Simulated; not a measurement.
**Stack of 1T-ZnBr2 under alpha-Al2Se3 ferroelectric layer, shifted by a third of the diagonal in a perpendicular field**

Wanted: the out-of-plane response of the stack of 1T-ZnBr2 under alpha-Al2Se3 ferroelectric layer, shifted by a third of the diagonal. A positive field points along +c.

Calculated with an electronic-structure code; plane-wave DFT, PBE-D3(BJ), built-in PAW.

Most raw output is cut from this account.

## 1. Starting point

The cell holds 8 atoms: 2 Br, 1 Zn, 3 Se and 2 Al. Cell: a = 3.552 Å, b = 3.552 Å, c = 56.189 Å, α = 90.0°, β = 90.0°, γ = 120.0°. Regions: layer 1: 1T-ZnBr2, 3 atoms (2 Br and 1 Zn); layer 2: alpha-Al2Se3 ferroelectric layer, 5 atoms (3 Se and 2 Al). Vacuum lies along c.

Coordinates:

```cif
data_structure
_symmetry_space_group_name_H-M 'P 1'
_symmetry_Int_Tables_number 1
_cell_length_a 3.5523
_cell_length_b 3.5523
_cell_length_c 56.1888
_cell_angle_alpha 90.000
_cell_angle_beta 90.000
_cell_angle_gamma 120.000
_cell_volume 614.04
loop_
_atom_site_label
_atom_site_type_symbol
_atom_site_fract_x
_atom_site_fract_y
_atom_site_fract_z
_atom_site_occupancy
Br1 Br 0.66667 0.33333 0.38798 1
Zn2 Zn 0.00000 0.00000 0.41313 1
Br3 Br 0.33333 0.66667 0.43828 1
Se4 Se 0.33333 0.66667 0.49435 1
Al5 Al 0.66667 0.33333 0.51695 1
Se6 Se 0.66667 0.33333 0.55984 1
Al7 Al 0.00000 0.00000 0.58978 1
Se8 Se 0.33333 0.66667 0.61202 1
```

## 2. Relaxation

The starting cell is a guess, so the in-plane lattice and the atoms are relaxed first, with the slab cut off from its images along the normal.

File input.yaml:

```yaml
crystal:
  lattice:
    - [3.552297, 0.0, 0.0]
    - [-1.7761485, 3.0763794438, 0.0]
    - [0.0, 0.0, 56.1887512297]
  atoms:
    - { symbol: Br, position: [0.6666666667, 0.3333333333, 0.387978012] }
    - { symbol: Zn, position: [0.0, 0.0, 0.4131310249] }
    - { symbol: Br, position: [0.3333333333, 0.6666666667, 0.4382840378] }
    - { symbol: Se, position: [0.3333333333, 0.6666666667, 0.4943450809] }
    - { symbol: Al, position: [0.6666666667, 0.3333333333, 0.5169472361] }
    - { symbol: Se, position: [0.6666666667, 0.3333333333, 0.5598383833] }
    - { symbol: Al, position: [0.0, 0.0, 0.5897755424] }
    - { symbol: Se, position: [0.3333333333, 0.6666666667, 0.612021988] }
  periodic: [true, true, false]
kpoints:
  mp_grid: { grid: [12, 12, 1] }
hamiltonian:
  xc: pbe
  dispersion: d3bj
scf:
  occupations: { method: fermi_dirac, width: 0.05 }
  convergence: { dr2_threshold: 1.0e-09 }
relax:
  f_tol: 0.004
  max_steps: 90
  cell: {}
output:
  write_potential: true
  write_density: true
  volumetric_format: npy
```

Command:

```
> dft run input.yaml --threads 4 --pin off --max-ram 6144MiB --backend cpu --events-out ev --progress --plain --runs-dir out
```

The job ended after 5.3 min (4 threads of Intel Xeon at 2.50GHz (Skylake/Cascade Lake), shared host; peak memory 1.4 GiB; 20 min of CPU time).

The steps of the relaxation:

| step | energy less that of the first step (eV) | largest force component (eV/Å) | volume (Å³) |
| --- | --- | --- | --- |
| 1 | 0.0000 | 1.3501 | 614.04 |
| 2 | -0.6255 | 0.3530 | 642.30 |
| 3 | -0.7944 | 0.2234 | 664.58 |
| 4 | -0.7989 | 0.5064 | 685.27 |
| 5 | -0.8230 | 0.0953 | 681.03 |
| 6 | -0.8247 | 0.0586 | 681.06 |
| 7 | -0.8250 | 0.0036 | 680.48 |
| 8 | -0.8251 | 0.0013 | 680.39 |
| 9* | -0.8299 | 0.0027 | 680.39 |

Relaxation steps marked * repeat the geometry before them on a plane-wave basis chosen anew for their cell, so energy and pressure can jump there.

Forces are held to the 6 operations that the run works with; a distortion that breaks them can't arise in this run.

| cell as run | before | after | change |
| --- | --- | --- | --- |
| a (Å) | 3.552 | 3.739 | +5.3 % |
| b (Å) | 3.552 | 3.739 | +5.3 % |

The atoms that moved most (Å, along periodic axes as changes of fractional coordinates times the final cell, across vacuum about the mean position):

| atom | dx | dy | dz | length |
| --- | --- | --- | --- | --- |
| Br1 | 0.000 | 0.000 | -0.423 | 0.423 |
| Se4 | 0.000 | 0.000 | 0.415 | 0.415 |
| Zn2 | 0.000 | 0.000 | -0.342 | 0.342 |
| Al5 | 0.000 | 0.000 | 0.287 | 0.287 |
| Br3 | 0.000 | 0.000 | -0.263 | 0.263 |
| Se6 | 0.000 | 0.000 | 0.189 | 0.189 |
| Al7 | 0.000 | 0.000 | 0.077 | 0.077 |
| Se8 | 0.000 | 0.000 | 0.059 | 0.059 |

Final coordinates:

```cif
data_structure
_symmetry_space_group_name_H-M 'P 1'
_symmetry_Int_Tables_number 1
_cell_length_a 3.7393
_cell_length_b 3.7393
_cell_length_c 56.1888
_cell_angle_alpha 90.000
_cell_angle_beta 90.000
_cell_angle_gamma 120.000
_cell_volume 680.39
loop_
_atom_site_label
_atom_site_type_symbol
_atom_site_fract_x
_atom_site_fract_y
_atom_site_fract_z
_atom_site_occupancy
Br1 Br 0.66667 0.33333 0.38046 1
Zn2 Zn 0.00000 0.00000 0.40705 1
Br3 Br 0.33333 0.66667 0.43360 1
Se4 Se 0.33333 0.66667 0.50174 1
Al5 Al 0.66667 0.33333 0.52206 1
Se6 Se 0.66667 0.33333 0.56320 1
Al7 Al 0.00000 0.00000 0.59114 1
Se8 Se 0.33333 0.66667 0.61307 1
```

The lattice constant a goes from 3.552 to 3.739 Å.

## 3. Single point, field 0, start network

A sawtooth potential applies the field, turning back in the middle of the vacuum. With the dipole correction the typed value is the field outside the slab. The induced dipole is small, so the SCF threshold is tight.

The cell differs from the one that the last finished run ended in (c 56.189 → 31.070 Å).

File input.yaml:

```yaml
crystal:
  lattice:
    - [3.7392785688, 0.0, 0.0]
    - [-1.8696392844, 3.2383102324, 0.0]
    - [0.0, 0.0, 31.0702701664]
  atoms:
    - { symbol: Br, position: [0.6666666667, 0.3333333333, 0.2896659717] }
    - { symbol: Zn, position: [0.0, 0.0, 0.3377512263] }
    - { symbol: Br, position: [0.3333333333, 0.6666666667, 0.3857819365] }
    - { symbol: Se, position: [0.3333333333, 0.6666666667, 0.5089988612] }
    - { symbol: Al, position: [0.6666666667, 0.3333333333, 0.5457551675] }
    - { symbol: Se, position: [0.6666666667, 0.3333333333, 0.6201464582] }
    - { symbol: Al, position: [0.0, 0.0, 0.6706808569] }
    - { symbol: Se, position: [0.3333333333, 0.6666666667, 0.7103340283] }
kpoints:
  mp_grid: { grid: [18, 18, 1] }
  band_path:
    path: [[0, 0, 0], [0.5, 0, 0], [0.33333333, 0.33333333, 0], [0, 0, 0]]
    npoints: 16
hamiltonian:
  xc: pbe
  dispersion: d3bj
scf:
  occupations: { method: fermi_dirac, width: 0.02585 }
  convergence: { dr2_threshold: 1.0e-10 }
efield:
  axis: 3
  dipole_correction: true
  ramp_position: 0.97
  ramp_width: 0.06
  amplitude: 0
output:
  dos: { projected: true, e_range: [-6, 5] }
  write_potential: true
  write_density: true
  volumetric_format: npy
  elf: true
```

Run time: 72 s. Hardware: 4 threads; peak memory 1.2 GiB.

This step gave:

```yaml
gap_on_the_k_mesh: 1.087 eV
dipole_along_the_normal: -0.1205 e·Å
gap_along_the_path: 1.089 eV
smallest_direct_gap_along_the_path: 1.290 eV
step_between_the_vacuum_levels: 1.801 eV
ionisation_energy_upper_face: 6.413 eV
electron_affinity_upper_face: 5.324 eV
ionisation_energy_lower_face: 4.612 eV
gap_the_smaller_of_path_and_mesh: 1.087 eV
```

Running mean over a fixed 2.7 Å (it still follows the layers) of the planar mean; the ramp of the sawtooth is left out. Electron's electrostatic potential energy less the Fermi level against z:

z (Å), electron's electrostatic potential energy less the Fermi level (eV) and a bar from the least value:
```
      3.5       4.05 ##########################
      4.0       4.05 ##########################
      4.5       4.05 ##########################
      5.0       4.05 ##########################
      5.5       4.05 ##########################
      6.0       4.02 ##########################
      6.5       3.91 #########################
      7.0       3.32 ########################
      7.5       1.30 ###################
      8.0      -1.34 #############
      8.5      -3.21 #########
      9.0      -4.97 #####
      9.5      -6.71 #
     10.0      -7.09 
     10.5      -6.85 #
     11.0      -7.11 
     11.5      -6.70 #
     12.0      -4.95 #####
     12.5      -3.22 #########
     13.0      -1.39 #############
     13.5       1.00 ###################
     14.0       2.01 #####################
     14.5       1.05 ###################
     15.0      -0.78 ###############
     15.5      -2.70 ##########
     16.0      -4.12 #######
     16.5      -4.62 ######
     17.0      -3.81 ########
     17.5      -2.96 ##########
     18.0      -2.05 ############
     18.5      -1.66 #############
     19.0      -1.65 #############
     19.5      -2.30 ###########
     20.0      -3.18 #########
     20.5      -3.70 ########
     21.0      -3.71 ########
     21.5      -3.19 #########
     22.0      -1.92 ############
     22.5      -0.29 ################
     23.0       1.70 ####################
     23.5       3.45 ########################
     24.0       4.87 ############################
     24.5       5.62 #############################
     25.0       5.80 ##############################
     25.5       5.84 ##############################
     26.0       5.85 ##############################
     26.5       5.85 ##############################
     27.0       5.85 ##############################
     27.5       5.85 ##############################
```

The density of states has structure finer than the step of the table below, so its rows give means over 0.25 eV, whole bins alone (the curve runs from -6 to 2.52 eV). Peaks (eV: height): -4.810: 14.4, -4.180: 9.32, -3.740: 11.8, -3.460: 24.6, -3.130: 12.4, -1.480: 8.14, -1.120: 9.76.

The density of states by energy, zero at the Fermi level of the run, which the smearing sets inside the gap; means over each step:

energy (eV), density of states (states/eV a cell) and a bar:
```
    -5.75        3.1 #########
    -5.50        2.5 ########
    -5.25        2.7 ########
    -5.00        4.2 #############
    -4.75        8.8 ##########################
    -4.50        5.7 #################
    -4.25        5.9 ##################
    -4.00        5.1 ###############
    -3.75        7.4 ######################
    -3.50       10.0 ##############################
    -3.25        8.2 #########################
    -3.00        7.1 #####################
    -2.75        3.3 ##########
    -2.50        2.9 #########
    -2.25        2.3 #######
    -2.00        2.1 ######
    -1.75        2.3 #######
    -1.50        4.4 #############
    -1.25        3.3 ##########
    -1.00        4.5 #############
    -0.75        1.5 #####
    -0.50        0.5 #
    -0.25        0.0 
     0.00        0.0 
     0.25        0.0 
     0.50        0.3 #
     0.75        1.1 ###
     1.00        1.6 #####
     1.25        3.7 ###########
     1.50        3.7 ###########
     1.75        2.9 #########
     2.00        2.2 #######
     2.25        3.1 #########
```

Projected DOS per atom over height of the atomic layer and energy from the Fermi level. Layers: Br Zn Br Se Al Se Al Se from below.

Ten even steps from '_' (0.00 states/eV) to '@' (2.73 states/eV), each cell a mean:
```
______..==....__
______..--__..__
..::....--__..__
..==..__..______
__::____________
________________
________________
________________
__________::__--
__________**__%%
__________--__%%
__________::__--
__________--..--
______--__--..::
**__##++__--..::
@@__@@==........
++__==++........
==__==++..::....
**__**==..==....
--__--::..::..__
::__::..________
--__--____......
```
Columns: height of the atomic layer (Å) from 9 to 22.1 (not evenly spaced); rows upwards: energy from the Fermi level (eV) from -5.96 to 2.5.

The electronic bands at the labelled points (eV, zero at the Fermi level of the run, which the smearing sets inside the gap):

| point | band 37 | band 38 | band 39 | band 40 | band 41 | band 42 | band 43 | band 44 |
| --- | --- | --- | --- | --- | --- | --- | --- | --- |
| Γ | -1.05 | -1.05 | -0.61 | -0.61 | 0.68 | 1.38 | 2.59 | 2.64 |
| halfway | -2.39 | -1.99 | -1.44 | -0.71 | 1.41 | 1.84 | 2.58 | 3.13 |
| M | -2.99 | -2.55 | -1.46 | -1.03 | 0.53 | 1.06 | 1.58 | 2.09 |
| halfway | -3.14 | -3.04 | -2.01 | -1.10 | 1.04 | 1.64 | 2.34 | 3.14 |
| K | -3.41 | -3.13 | -2.58 | -1.00 | 1.31 | 1.57 | 2.60 | 4.14 |
| halfway | -3.12 | -1.83 | -1.49 | -1.21 | 1.58 | 2.54 | 2.89 | 3.58 |
| Γ | -1.05 | -1.05 | -0.61 | -0.61 | 0.68 | 1.38 | 2.59 | 2.64 |

Electrostatic potential energy in the ca plane at fractional y = 0.333, with atoms of Br and Al and Se within 0.2 Å of it. With pseudopotentials it is smooth inside the atoms' cores, unlike the true potential.

Ten even steps from '0' (-33 eV) to '9' (6 eV), each cell a mean:
```
76678888999999999999887667887656888889999999
20027899999999999999864444674343589999999999
00004899999999999999854664563565379999999999
00004899999999999999854664563565379999999999
20016899999999999999864444674444589999999999
74468888999999999998876556887556788899999999
98888888888899999998878788899888888888899999
99988778877899999988778889999999877777789999
99988778877899999988778889999999877777789999
98888888888899999998888888999988888888899999
```
Columns run along c (16.0 Å, from fractional 0.27 to 0.78 of the cell; values clipped at the 3rd and 97th percentile), rows up along a (3.7 Å). Atoms in or near the plane, at fractional coordinates: Br at (0.29, 0.67), Al at (0.55, 0.67), Se at (0.62, 0.67).

ELF in the ca plane at fractional y = 0.333, with atoms of Br and Al and Se within 0.2 Å of it. It is the smooth field of the valence electrons, not physical close to the nuclei.

Ten even steps from '0' (0.00) to '9' (0.89), each cell a mean:
```
00000000000000125789997411245432000134678743
00000000000000247998689620011100000001355213
00000000000001258993038830000000000000121012
00000000000001258992038830000000000000121012
00000000000000247997579720011100000001344213
00000000000000135799997411234432000124577643
00000000000000002456664111467764100256778752
00000000000000000011111112589886200477777641
00000000000000000001111112589886200477777641
00000000000000001346653111478874100357778752
```
Columns run along c (16.0 Å, from fractional 0.06 to 0.57 of the cell), rows up along a (3.7 Å). Atoms in or near the plane, at fractional coordinates: Br at (0.29, 0.67), Al at (0.55, 0.67).

Valence density in the ca plane at fractional y = 0.333, with atoms of Br and Al and Se within 0.2 Å of it. It is the smooth field of the valence electrons, not physical close to the nuclei.

Ten steps, logarithmic in the rise over the least value, from '0' (0 e/Å³) to '9' (26 e/Å³), each cell a mean:
```
22221100000000000000111110011222110011000000
33332100000000000000011001123554210000000000
32232100000000000000000001124897310000000000
32232100000000000000000001124897310000000000
33332100000000000000011001123565210000000000
22221100000000000000111100111232110001000000
01111001111100000001111100000111111111110000
00000111122110000001111100000000001122210000
00000111122110000001111100000000001122210000
01111011111100000001111100000111101111110000
```
Columns run along c (16.0 Å, from fractional 0.27 to 0.78 of the cell), rows up along a (3.7 Å). Atoms in or near the plane, at fractional coordinates: Br at (0.29, 0.67), Al at (0.55, 0.67), Se at (0.62, 0.67).

The gap is 1.09 eV, with the valence edge 6.41 eV and the conduction edge 5.32 eV under the upper vacuum level.

## 4. Single point, field 0.1 V/Å

input.yaml: that of step 3 with these lines changed.

```diff
@@ -28,7 +28,6 @@
   dipole_correction: true
-  ramp_position: 0.97
-  ramp_width: 0.06
-  amplitude: 0
+  ramp_position: 0.9646
+  ramp_width: 0.0708
+  amplitude: 0.1
 output:
-  dos: { projected: true, e_range: [-6, 5] }
   write_potential: true
@@ -36,2 +35 @@
   volumetric_format: npy
-  elf: true
```

Run time: 76 s. Hardware: 4 threads; peak memory 1.2 GiB; 4.7 min of CPU time.

The dipole is -0.0357 e·Å, 0.0848 e·Å from its value without field, and the gap 0.861 eV.

## 5. Atoms held, field -0.1 V/Å

input.yaml: that of step 4 with these lines changed.

```diff
@@ -30,3 +30,3 @@
   ramp_width: 0.0708
-  amplitude: 0.1
+  amplitude: -0.1
 output:
```

Run time: 78 s. Hardware: 4 threads; peak memory 1.2 GiB.

The dipole is -0.205 e·Å, -0.0847 e·Å from its value without field, and the gap 1.311 eV.

## 6. Response, atoms held

This step: plane-wave DFT, PBE-D3(BJ), built-in PAW; response to a field along the normal, atoms held.

The dipoles give the slope, and the difference of two potentials shows where the field is screened.

Numbers from this step:

* equivalent conductor thickness p/(ε₀AE): 12.66 Å
* distance between the outer atoms: 13.07 Å

Dipole of the cell against applied field:

| applied field (V/Å) | dipole of the cell (e·Å) |
| --- | --- |
| -0.1000 | -0.205 |
| 0.0000 | -0.121 |
| 0.1000 | -0.0357 |

Local field over the applied field, running mean. From the potentials at -0.1 and 0.1 V/Å; running mean over 2.8 Å. The local field over applied field by z:

| z (Å) | local field over applied field |
| --- | --- |
| 5 | 0.997 |
| 6 | 0.969 |
| 7 | 0.812 |
| 8 | 0.508 |
| 9 | 0.246 |
| 10 | 0.148 |
| 11 | 0.147 |
| 12 | 0.237 |
| 13 | 0.447 |
| 14 | 0.534 |
| 15 | 0.366 |
| 16 | 0.162 |
| 17 | 0.119 |
| 18 | 0.109 |
| 19 | 0.0699 |
| 20 | 0.0654 |
| 21 | 0.0826 |
| 22 | 0.172 |
| 23 | 0.443 |
| 24 | 0.762 |
| 25 | 0.953 |
| 26 | 0.994 |

Electrons, planar mean, per unit field. Induced electron density against z:

| z (Å) | induced electron density (e/Å³ per V/Å) |
| --- | --- |
| 4.5 | 2.6e-6 |
| 5.0 | 9.3e-6 |
| 5.5 | 3.3e-5 |
| 6.0 | 1.1e-4 |
| 6.5 | 3.4e-4 |
| 7.0 | 9.4e-4 |
| 7.5 | 0.00227 |
| 8.0 | 0.00359 |
| 8.5 | 0.00209 |
| 9.0 | 8.6e-4 |
| 9.5 | -3.4e-4 |
| 10.0 | -0.00138 |
| 10.5 | 4.8e-5 |
| 11.0 | 0.00141 |
| 11.5 | 2.5e-4 |
| 12.0 | -7.7e-4 |
| 12.5 | -0.00211 |
| 13.0 | -0.00335 |
| 13.5 | -0.00151 |
| 14.0 | 6.9e-4 |
| 14.5 | 0.00276 |
| 15.0 | 0.00315 |
| 15.5 | 0.00120 |
| 16.0 | 5.2e-4 |
| 16.5 | -6.9e-4 |
| 17.0 | -0.00181 |
| 17.5 | 4.2e-4 |
| 18.0 | 0.00148 |
| 18.5 | 4.5e-4 |
| 19.0 | 5.2e-4 |
| 19.5 | -2.8e-4 |
| 20.0 | -0.00174 |
| 20.5 | 6.4e-5 |
| 21.0 | 0.00161 |
| 21.5 | -1.4e-4 |
| 22.0 | -7.2e-4 |
| 22.5 | -0.00162 |
| 23.0 | -0.00354 |
| 23.5 | -0.00275 |
| 24.0 | -0.00131 |
| 24.5 | -5.1e-4 |
| 25.0 | -1.8e-4 |
| 25.5 | -6.0e-5 |
| 26.0 | -1.8e-5 |
| 26.5 | -5.4e-6 |

The smaller of the gaps on the path and on the k-mesh, counted as 0 under 0.03 eV. Gap against applied field:

| applied field (V/Å) | gap (eV) |
| --- | --- |
| -0.1000 | 1.31 |
| 0.0000 | 1.09 |
| 0.1000 | 0.861 |

By hand: between -0.1 and 0.1 V/Å the dipole changes by 0.1694 e·Å, a slope of 0.8472 e·Å²/V. A perfect conductor of thickness t has p = ε₀AEt, so t = 180.95 × 0.8472 / 12.109 = 12.66 Å (e/ε₀ = 180.95 V·Å, A in Å²).

The induced dipole is that of a conductor 12.66 Å thick.

## 7. Summary of results

```json
{
 "gap without field": "1.09 eV",
 "ionisation energy, upper face": "6.41 eV",
 "electron affinity, upper face": "5.32 eV",
 "step between the vacuum levels": "1.80 eV",
 "equivalent conductor thickness, atoms held": "12.7 Å"
}
```

In words: The induced dipole equals that of a perfect conductor 12.66 Å thick, while the outer atoms lie 13.07 Å apart; an out-of-plane ε follows only once a thickness t is chosen, by 1 − 1/ε = 12.66 Å / t. The two faces differ: the vacuum level above lies 1.80 eV higher than the one below. The gap goes from 1.09 eV to 1.31 eV at -0.1 V/Å. With the field reversed the gap is 0.86 eV at 0.1 V/Å. Semilocal functionals give gaps that are too small, and excitons are not included. Spin-orbit coupling is left out.

[Logs are printed without paths, hosts, clocks, repeated set-up lines and the standing remarks that a program may print on its own settings, such as how far it seeks lower states.]

[Hosts, paths, dates, database ids (printed as entryN), source tags and the programs' standing remarks are cut or masked in the printed files.]

[Maps of the electrostatic potential energy from the program leave out the sawtooth potential of an applied field or a dipole correction, so their vacuum need not be flat; planar profiles and work functions include it.]

[The density of states shown here was stored with 400 of the rows of the run's finer table, so its peaks can read low, often by over a quarter, or be missed, and its means over a window can be off by a tenth or more.]
